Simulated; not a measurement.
# KYSe2: complex band structure, part 2 of 3

Wanted: the relaxed cell of KYSe2, its band edges and its decay constants. It is built by putting K for Li in the LiYSe2 structure of space group I4_1/amd, with the volume rescaled by atomic radii. The parent structure comes from the Materials Project.

r2SCAN DFT, plane waves, PAW files (the session's first sound run).

So far. Step 2 (Cell and atoms at rest): The largest force component on a free atom ends at 0.0067 eV/Å.

The structure was built from a prototype and need not be the compound's stable phase.

## 3. Band edges

The energy window and the wavevectors of the next steps follow from the band edges, so these are searched first, off the mesh as well.

File input.yaml:

```yaml
crystal:
  lattice:
    - [-3.0232223973, 3.0232223973, 6.197935168]
    - [3.0232223973, -3.0232223973, 6.197935168]
    - [3.0232223973, 3.0232223973, -6.197935168]
  atoms:
    - { symbol: K, position: [0.25, 0.75, 0.5] }
    - { symbol: K, position: [0.5, 0.5, 0.0] }
    - { symbol: "Y", position: [0.0, 0.0, 0.0] }
    - { symbol: "Y", position: [0.75, 0.25, 0.5] }
    - { symbol: Se, position: [0.7728217763, 0.7728217763, 0.0] }
    - { symbol: Se, position: [0.9771782237, 0.4771782237, 0.5] }
    - { symbol: Se, position: [0.5228217763, 0.0228217763, 0.5] }
    - { symbol: Se, position: [0.2271782237, 0.2271782237, 0.0] }
kpoints:
  mp_grid: { grid: [6, 6, 6] }
  band_path: { path: [VBM, CBM], npoints: 30 }
scf:
  occupations: { method: fixed }
hamiltonian:
  xc: r2scan
output:
  eigenvalues: true
  write_potential: true
  write_density: true
  volumetric_format: npy
  elf: true
```

On the command line:

```sh
dft run input.yaml --threads 2 --pin off --max-ram 4096MiB --backend cpu --events-out ev --progress --plain --runs-dir out
```

Numbers of over 12 decimals in the logs are rounded to 6 here.

Output:

```text
[...]
Crystal: 8 atoms, lattice volume = 226.593 Å³
Basis set: ecut = 500 eV, 5751 PW (Γ), exchange–correlation on 240×240×240 points (64 copies of the dense FFT grid, shifted against one another)
Bands: 63, of which v1, the nominal top of the filled ones, is band 52 counted from 1 (51 counted from 0)
Symmetry: 16 space group operations
[...]
k-points: 30 of 216
[...]
SCF iter   1: F=—  HF=-32732.168737 eV  |F-HF|=—  |Δ(HF+E_count)|=         —  Δρ=5.21e-3  dr2=1.30e-1  dr2_τ=3.84e-2  ethr=1.77e-3  ⟨swp⟩=5.0  Hψ=6265  notcnv=0  defer=249
[...]
SCF iter   7: F=-32732.215080 eV  HF=-32732.215080 eV  |F-HF|=8.88e-10  |Δ(HF+E_count)|=   4.75e-8  Δρ=1.56e-6  dr2=8.31e-9  dr2_τ=4.69e-10  ethr=9.62e-11  ⟨swp⟩=10.1  Hψ=6793  notcnv=0
SCF 1 converged in 7 iterations: F = -32732.215080 eV  dr2 = 8.31e-9
[...]
NSCF: frozen V_eff on 30 k-points
[...]
SCF converged after 7 iterations
Free energy (F): -32732.215080 eV
[...]
Internal energy: -32732.215080 eV  (E = F + TS)
E sigma→0 (E₀):  -32732.215080 eV
Fermi energy:    6.224846 eV
[...]
--- Band table (eV; the first three rows and the last of 30) ---
  k-point 0: bands = [... 48 lower, 5.9340, 6.2159, 6.2248, 6.2248, 8.3391, 9.6077, 9.6077, 9.6261, ... 7 higher]
  k-point 1: bands = [... 48 lower, 5.5350, 5.8318, 5.9150, 6.1094, 8.9360, 9.5688, 9.5817, 9.8683, ... 7 higher]
  k-point 2: bands = [... 48 lower, 4.9872, 5.5148, 5.6607, 5.9494, 9.7474, 9.8598, 10.1091, 10.2043, ... 7 higher]
  k-point 29: bands = [... 48 lower, 5.5218, 5.5218, 5.9960, 5.9960, 8.9002, 8.9002, 9.0620, 9.0620, ... 7 higher]
```

It took 35 s on 2 threads of Intel Xeon Platinum 8488C (Sapphire Rapids), shared host; peak memory 1.5 GiB; 68 s of CPU time.

Reading the cycles: dr2 is the Hartree energy of the density residual (eV), the measure of convergence; HF is the Harris–Foulkes estimate of the energy, which meets the free energy F at convergence.

This step gave:

* Fermi energy: 6.225 eV
* gap on the k-mesh: 2.114 eV
* gap on path: 2.114 eV, by band count; negative where bands overlap
* direct gap on path: 2.114 eV
* edge places on path: 0, 0 1/A along the path

Levels at VBM (eV): -2.05, -2.05, -1.90, -1.82, -1.74, -1.45, -1.45, -0.29, -0.29, -0.01, 0.00, 0.00, 2.11, 3.38, 3.38, 3.40, 3.68, 3.76, 4.14, 4.14, 4.32, 4.73, 4.83.

Electrostatic potential energy in the ac plane of the conventional cell at fractional y = 0.500, with atoms of K and Y and Se within 0.2 Å of it. With pseudopotentials it is smooth inside the atoms' cores, unlike the true potential.

Ten even steps from '0' (-43 eV) to '9' (11 eV), each cell a mean:
```
66799962114899866
89999987668999998
99999999999999999
99999999999999999
46899998778999975
02699976766899830
12699867886799841
67899976666899986
99999998889999999
99999998788999999
78999863125799987
76799730001689866
87689740002689768
66799875446899866
88999998889999998
78999997778999988
13689966776899752
00379867876798610
00489976666898610
45789999889999864
88999999999999998
77999999999999987
76799986457999867
87689961003899768
```
Columns run along a (6.0 Å; values clipped at the 3rd and 97th percentile), rows up along c (12.4 Å), edges of the conventional cell, whose origin can differ from the input's. Atoms in or near the plane, at fractional coordinates: K at (0.00, 0.75), K at (0.50, 0.00), Y at (0.50, 0.50), Y at (0.00, 0.25), Se at (0.50, 0.27), Se at (0.00, 0.48), Se at (0.00, 0.02), Se at (0.50, 0.73).

ELF in the ac plane of the conventional cell at fractional y = 0.500, with atoms of K and Y and Se within 0.2 Å of it. It is the smooth field of the valence electrons, not physical close to the nuclei.

Ten even steps from '_' (0.02) to '@' (0.86), each cell a mean:
```
##@@@@##..::%%@@%%@@@@++__++@@@@%%
%%%%%%++..__==##%%%%**::__--##%%%%
::::::..______......________..::::
--::______::==++++++==--..____..--
@@@@**....**%%@@@@@@@@%%--__--%%@@
%%@@@@::::%%@@%%**##@@@@++..**@@%%
%%@@%%::--%%@@**::--%%@@**..++@@@@
%%##--__--%%@@%%####@@@@**....**%%
....____::**%%%%%%%%%%##==______..
++++==::__..::------::......--==++
@@@@%%**::__==%%%%%%**::__==%%@@@@
**%%@@%%--::%%@@**%%@@++..**@@%%**
..++%%%%==::##@@%%@@@@==::##@@##--
##%%%%##--__::++##**==....**%%%%##
%%%%**==....--======--::..::++##%%
----....::++%%%%@@@@%%##--....::--
@@##==..==%%%%##++**%%%%**..::**%%
**@@%%::==%%@@**::--%%@@##::++@@%%
%%@@##::--%%@@%%##%%@@@@**..==@@%%
##++::__..++##%%%%%%%%**--__..==**
======::....::::::::::..__..--====
@@@@%%##::____::----..__..++%%@@@@
++##@@%%--..++@@@@@@##::..**@@%%**
::**@@%%::::%%@@##%%@@**..**@@%%--
```
Columns run along a (6.0 Å), rows up along c (12.4 Å), edges of the conventional cell, whose origin can differ from the input's. Atoms in or near the plane, at fractional coordinates: K at (0.00, 0.75), K at (0.50, 0.00), Y at (0.50, 0.50), Y at (0.00, 0.25), Se at (0.50, 0.27), Se at (0.00, 0.48), Se at (0.00, 0.02), Se at (0.50, 0.73).

Valence density in the ac plane of the conventional cell at fractional y = 0.500, with atoms of K and Y and Se within 0.2 Å of it. It is the smooth field of the valence electrons, not physical close to the nuclei.

Ten steps, logarithmic in the rise over the least value, from '0' (0 e/Å³) to '9' (32 e/Å³), each cell a mean:
```
53210024553100124
11000012321000011
00000000000000000
00000000000000000
43100011221000023
55310125763100245
54200137984210135
32100124653100012
00000011221000000
00000001110000000
21100013442100112
75210135554201136
97310134554101259
64210012331000135
21100001110000011
11000012221100001
43100125873110124
55310137984210245
54310123542100145
32100001111000013
11000000000000001
22100000000000112
75210013432000137
97310135554101258
```
Columns run along a (6.0 Å), rows up along c (12.4 Å), edges of the conventional cell, whose origin can differ from the input's. Atoms in or near the plane, at fractional coordinates: K at (0.00, 0.75), K at (0.50, 0.00), Y at (0.50, 0.50), Y at (0.00, 0.25), Se at (0.50, 0.27), Se at (0.00, 0.48), Se at (0.00, 0.02), Se at (0.50, 0.73).

The searched edges give 2.11 eV, as on the mesh.

## 4. Decaying states in the gap

This step: r2SCAN DFT, plane waves, PAW files; complex bands by layer matching along the plane's normal.

The same crystal is laid in a cell whose first two vectors span the (001) plane (indices of the standard conventional cell, whose axes can be ordered otherwise than in the bulk input). At fixed energy and wavevector in the plane the solver finds all kz, real and complex. A few wavevectors are listed, (0, 0) and (0.5, 0) in units of the plane's reciprocal vectors; the slowest state needn't be among them.

File input.yaml:

```yaml
crystal:
  lattice:
    - [6.046444795, 0.0, 0.0]
    - [0.0, 6.046444795, 0.0]
    - [3.023222397, 3.023222397, 6.197935168]
  atoms:
    - { symbol: K, position: [0.25, 0.75, 0.5] }
    - { symbol: K, position: [0.5, 0.5, 0.0] }
    - { symbol: "Y", position: [0.0, 0.0, 0.0] }
    - { symbol: "Y", position: [0.75, 0.25, 0.5] }
    - { symbol: Se, position: [0.2271782237, 0.2271782237, 0.5456435526] }
    - { symbol: Se, position: [0.5228217763, 0.0228217763, 0.9543564474] }
    - { symbol: Se, position: [0.9771782237, 0.4771782237, 0.0456435526] }
    - { symbol: Se, position: [0.7728217763, 0.7728217763, 0.4543564474] }
kpoints:
  mp_grid: { grid: [4, 4, 4] }
scf:
  occupations: { method: fixed }
hamiltonian:
  xc: r2scan
output:
  eigenvalues: true
  transmission:
    leads: [[0, 0]]
    kpoints: [[0.0, 0.0], [0.5, 0.0]]
    e_range: [-1.0, 3.11]
    de: 0.08
```

Output:

```text
[...]
Crystal: 8 atoms, lattice volume = 226.593 Å³
Basis set: ecut = 500 eV, 5751 PW (Γ), exchange–correlation on 180×180×240 points (64 copies of the dense FFT grid, shifted against one another)
Bands: 63, of which v1, the nominal top of the filled ones, is band 52 counted from 1 (51 counted from 0)
Symmetry: 16 space group operations
[...]
k-points: 13 of 64
[...]
SCF iter   1: F=—  HF=-32732.165184 eV  |F-HF|=—  |Δ(HF+E_count)|=         —  Δρ=5.24e-3  dr2=1.32e-1  dr2_τ=3.85e-2  ethr=1.77e-3  ⟨swp⟩=5.0  Hψ=2719  notcnv=0  defer=105
[...]
SCF iter   7: F=-32732.211179 eV  HF=-32732.211179 eV  |F-HF|=8.62e-10  |Δ(HF+E_count)|=   4.80e-8  Δρ=1.54e-6  dr2=8.17e-9  dr2_τ=4.72e-10  ethr=9.62e-11  ⟨swp⟩=10.2  Hψ=2889  notcnv=0
SCF 1 converged in 7 iterations: F = -32732.211179 eV  dr2 = 8.17e-9
[...]
transmission: 9 of 18 steps passed
transmission: 18 of 18 steps passed
SCF converged after 7 iterations
Free energy (F): -32732.211179 eV
[...]
Internal energy: -32732.211179 eV  (E = F + TS)
E sigma→0 (E₀):  -32732.211179 eV
Fermi energy:    6.225491 eV
[...]
--- Band table (eV; the first three rows and the last of 13) ---
  k-point 0: bands = [... 48 lower, 5.9347, 6.2163, 6.2255, 6.2255, 8.3381, 9.6066, 9.6066, 9.6247, ... 7 higher]
  k-point 1: bands = [... 48 lower, 5.9287, 5.9287, 6.0231, 6.0231, 8.4904, 9.3881, 9.3934, 9.3934, ... 7 higher]
  k-point 2: bands = [... 48 lower, 5.5223, 5.5223, 5.9966, 5.9966, 8.8991, 8.8991, 9.0614, 9.0614, ... 7 higher]
  k-point 12: bands = [... 48 lower, 5.3830, 5.3830, 5.7326, 5.7326, 10.0972, 10.0972, 10.2764, 10.2764, ... 7 higher]
--- Transmission ---
  basis      : 377 plane waves across, 9 finite elements along
  points     : 2, as listed
  energies   : 52 from -1.000000 to 3.080000 eV about the Fermi level, 0.080000 eV apart; the leads are filled to 1.056298 eV, and channels, transmission and decay are at 1.080000 eV
  crystal 0  : Se4K2Y2, at the sites [0, 0], period 6.1979 Å: whole cells are its period
    offset         : up to 0.0000 Å between an atom of the period and one for which it stands
    channels       : 0.000000e0 a spin
    conductance    : none, the energies end too early or step too widely for 300 K: set another output.transmission.e_range or a lower de, or, where they end at an eighth of basis.ecutwfc, a higher one
    slowest decay  : 0.2176 /Å at (0.0000, 0.0000)
```

Elapsed: 91 s, on 2 threads; peak memory 2.2 GiB.

Numbers from this step:

```yaml
free_energy: -32732.2112 eV
gap_on_the_k_mesh: 2.113 eV
level_to_which_the_leads_are_filled: 1.056 eV from the Fermi level
decay_constant_at_the_filling_level_zone_centre: 0.2176 Å⁻¹
decay_constant_at_the_filling_level_slowest_listed_point: 0.2176 Å⁻¹
```

K parallel (0, 0); values up to 1.5 1/Å, a degenerate pair printed once or twice; energies at which all values exceed this have no row. Im kz of the slowest decaying states against energy, zero at the highest filled level on the SCF mesh:

```tsv
energy (eV)	decay 1 (Å⁻¹)	decay 2 (Å⁻¹)	decay 3 (Å⁻¹)	decay 4 (Å⁻¹)
-1.0000	0.165	0.447	0.713	1.02
-0.7600	0.124	0.461	0.660	0.981
-0.5200	0.176	0.472	0.586	0.943
-0.2800	0.0628	0.232	0.481	0.623
-0.0400	0.265	0.357	0.487	0.718
0.2800	0.136	0.242	0.295	0.408
0.5200	0.173	0.307	0.311	0.415
0.7600	0.197	0.322	0.345	0.412
1.0000	0.213	0.331	0.368	0.403
1.2400	0.225	0.337	0.381	0.389
1.4800	0.232	0.340	0.370	0.387
1.7200	0.237	0.342	0.347	0.386
1.9600	0.239	0.248	0.317	0.341
2.2800	0.237	0.264	0.338	0.363
2.5200	0.207	0.233	0.334	0.343
2.7600	0.106	0.227	0.316	0.328
3.0000	0.217	0.279	0.319	0.469
```

K parallel (0, 0). Table of Re kz of states that move upwards by energy, zero at the highest filled level on the SCF mesh:

```tsv
energy (eV)	channel 1 (Å⁻¹)	channel 2 (Å⁻¹)	channel 3 (Å⁻¹)
-1.00	0.341	0.364	0.364
-0.92	0.376	0.405	0.405
-0.76	0.470	0.487	0.487
-0.68	-0.489	-0.489	-0.393
-0.52	-0.406	-0.406	-0.248
-0.44	-0.363	-0.363	-0.215
-0.36	-0.314	-0.314	-0.186
-0.20	-0.251	-0.251	-0.128
-0.12	-0.182	-0.182	-0.0945
-0.04	-0.102	-0.102	-0.0485
0.12	-	-	-
0.20	-	-	-
0.36	-	-	-
0.44	-	-	-
0.52	-	-	-
0.68	-	-	-
0.76	-	-	-
0.84	-	-	-
1.00	-	-	-
1.08	-	-	-
1.24	-	-	-
1.32	-	-	-
1.40	-	-	-
1.56	-	-	-
1.64	-	-	-
1.72	-	-	-
1.88	-	-	-
1.96	-	-	-
2.12	0.0554	-	-
2.20	0.191	-	-
2.28	0.266	-	-
2.44	0.377	-	-
2.52	0.424	-	-
2.60	0.468	-	-
2.76	-0.463	-	-
2.84	-0.481	-0.481	-0.423
3.00	-0.342	-0.340	-0.340
3.08	-0.300	-0.298	-0.298
```

K parallel (0.5, 0); values up to 1.5 1/Å, a degenerate pair printed once or twice; energies at which all values exceed this have no row. Im kz of the slowest decaying states against energy, zero at the highest filled level on the SCF mesh:

```tsv
energy (eV)	decay 1 (Å⁻¹)	decay 2 (Å⁻¹)	decay 3 (Å⁻¹)	decay 4 (Å⁻¹)
-1.00	0.0861	0.184	0.567	0.777
-0.76	0.0324	0.140	0.574	0.742
-0.60	0.0806	0.147	0.199	0.575
-0.36	0.128	0.256	0.598	1.14
-0.20	0.223	0.431	0.445	0.520
-0.04	0.271	0.350	0.402	0.538
0.04	0.289	0.342	0.414	0.534
0.20	0.314	0.340	0.441	0.519
0.44	0.338	0.344	0.487	0.712
0.60	0.347	0.348	0.490	0.722
0.84	0.354	0.354	0.491	0.731
1.08	0.353	0.358	0.490	0.735
1.24	0.349	0.360	0.488	0.736
1.48	0.339	0.362	0.483	0.735
1.64	0.328	0.363	0.479	0.734
1.88	0.307	0.363	0.470	0.731
2.04	0.289	0.362	0.464	0.729
2.28	0.254	0.360	0.451	0.726
2.44	0.223	0.358	0.442	0.726
2.68	0.153	0.354	0.424	0.733
2.84	0.0527	0.350	0.411	0.757
3.08	0.343	0.387	0.719	0.762
```

At the listed wavevectors the last open channel is at -0.04 eV and the next at +2.12 eV on the grid. At +1.08 eV, the grid energy nearest the filling level (the middle of the gap on the SCF mesh), the slowest state at the listed wavevectors decays with κ = 0.218 Å⁻¹, its amplitude falling by e over 4.6 Å. Through 1 nm of this crystal that state's transmission falls by exp(−2 × 0.218 Å⁻¹ × 10 Å) = 0.013.

## 5. Band edges at another level, cutoff 420 eV

This step: LDA DFT, plane waves, PAW files.

The edges again with LDA, at the same atoms. Against that run the cutoff is 420 eV against 500.

File input.yaml:

```yaml
crystal:
  lattice:
    - [-3.0232223973, 3.0232223973, 6.197935168]
    - [3.0232223973, -3.0232223973, 6.197935168]
    - [3.0232223973, 3.0232223973, -6.197935168]
  atoms:
    - { symbol: K, position: [0.25, 0.75, 0.5] }
    - { symbol: K, position: [0.5, 0.5, 0.0] }
    - { symbol: "Y", position: [0.0, 0.0, 0.0] }
    - { symbol: "Y", position: [0.75, 0.25, 0.5] }
    - { symbol: Se, position: [0.7728217763, 0.7728217763, 0.0] }
    - { symbol: Se, position: [0.9771782237, 0.4771782237, 0.5] }
    - { symbol: Se, position: [0.5228217763, 0.0228217763, 0.5] }
    - { symbol: Se, position: [0.2271782237, 0.2271782237, 0.0] }
kpoints:
  mp_grid: { grid: [6, 6, 6] }
  band_path: { path: [VBM, CBM], npoints: 30 }
scf:
  occupations: { method: fixed }
hamiltonian:
  xc: lda
output:
  eigenvalues: true
```

Output:

```text
[...]
Crystal: 8 atoms, lattice volume = 226.593 Å³
Basis set: ecut = 420 eV, 4413 PW (Γ)
Bands: 63, of which v1, the nominal top of the filled ones, is band 52 counted from 1 (51 counted from 0)
Symmetry: 16 space group operations
[...]
k-points: 30 of 216
[...]
SCF iter   1: F=—  HF=-32029.984193 eV  |F-HF|=—  |Δ(HF+E_count)|=         —  Δρ=5.22e-3  dr2=4.06e-2  ethr=1.77e-3  ⟨swp⟩=4.9  Hψ=6241  notcnv=0  defer=254
[...]
SCF iter   7: F=-32029.973718 eV  HF=-32029.973718 eV  |F-HF|=1.71e-9  |Δ(HF+E_count)|=   1.70e-7  Δρ=2.41e-6  dr2=1.45e-8  ethr=9.62e-11  ⟨swp⟩=9.9  Hψ=6507  notcnv=0
SCF 1 converged in 7 iterations: F = -32029.973718 eV  dr2 = 1.45e-8
[...]
SCF converged after 7 iterations
Free energy (F): -32029.973718 eV
[...]
Internal energy: -32029.973718 eV  (E = F + TS)
E sigma→0 (E₀):  -32029.973718 eV
Fermi energy:    6.218191 eV
[...]
--- Band table (eV; the first three rows and the last of 30) ---
  k-point 0: bands = [... 48 lower, 5.9053, 6.2175, 6.2182, 6.2182, 7.7986, 9.0360, 9.0617, 9.0722, ... 7 higher]
  k-point 1: bands = [... 48 lower, 5.4534, 5.7956, 5.8856, 6.1017, 8.4060, 9.0072, 9.0534, 9.2846, ... 7 higher]
  k-point 2: bands = [... 48 lower, 4.9644, 5.4774, 5.6112, 5.9167, 9.1696, 9.3299, 9.5529, 9.6195, ... 7 higher]
  k-point 29: bands = [... 48 lower, 5.5365, 5.5365, 5.9606, 5.9606, 8.3471, 8.3471, 8.5691, 8.5691, ... 7 higher]
```

Wall time 19 s (2 threads); peak memory 0.75 GiB.

This step gave:

- free energy: -32029.9737 eV
- Fermi energy: 6.218 eV
- gap on the k-mesh: 1.580 eV
- gap on path: 1.580 eV, by band count; negative where bands overlap
- direct gap on path: 1.580 eV

Levels at VBM (eV): -2.03, -2.03, -1.89, -1.81, -1.76, -1.46, -1.46, -0.31, -0.31, 0.00, 0.00, 0.00, 1.58, 2.82, 2.84, 2.85, 2.85, 3.26, 3.58, 3.58, 3.82, 4.02, 4.16.

The searched edges give 1.58 eV, as on the mesh.

Between step 3 and this run (LDA and cutoff 420 eV) the value for the gap on the k-mesh moves from 2.11 eV to 1.58 eV.

[end of part 2 of 3]

[Logs are printed without paths, hosts, clocks, repeated set-up lines and the standing remarks that a program may print on its own settings, such as how far it seeks lower states.]

[Hosts, paths, dates, database ids (printed as entryN), source tags and the programs' standing remarks are cut or masked in the printed files.]
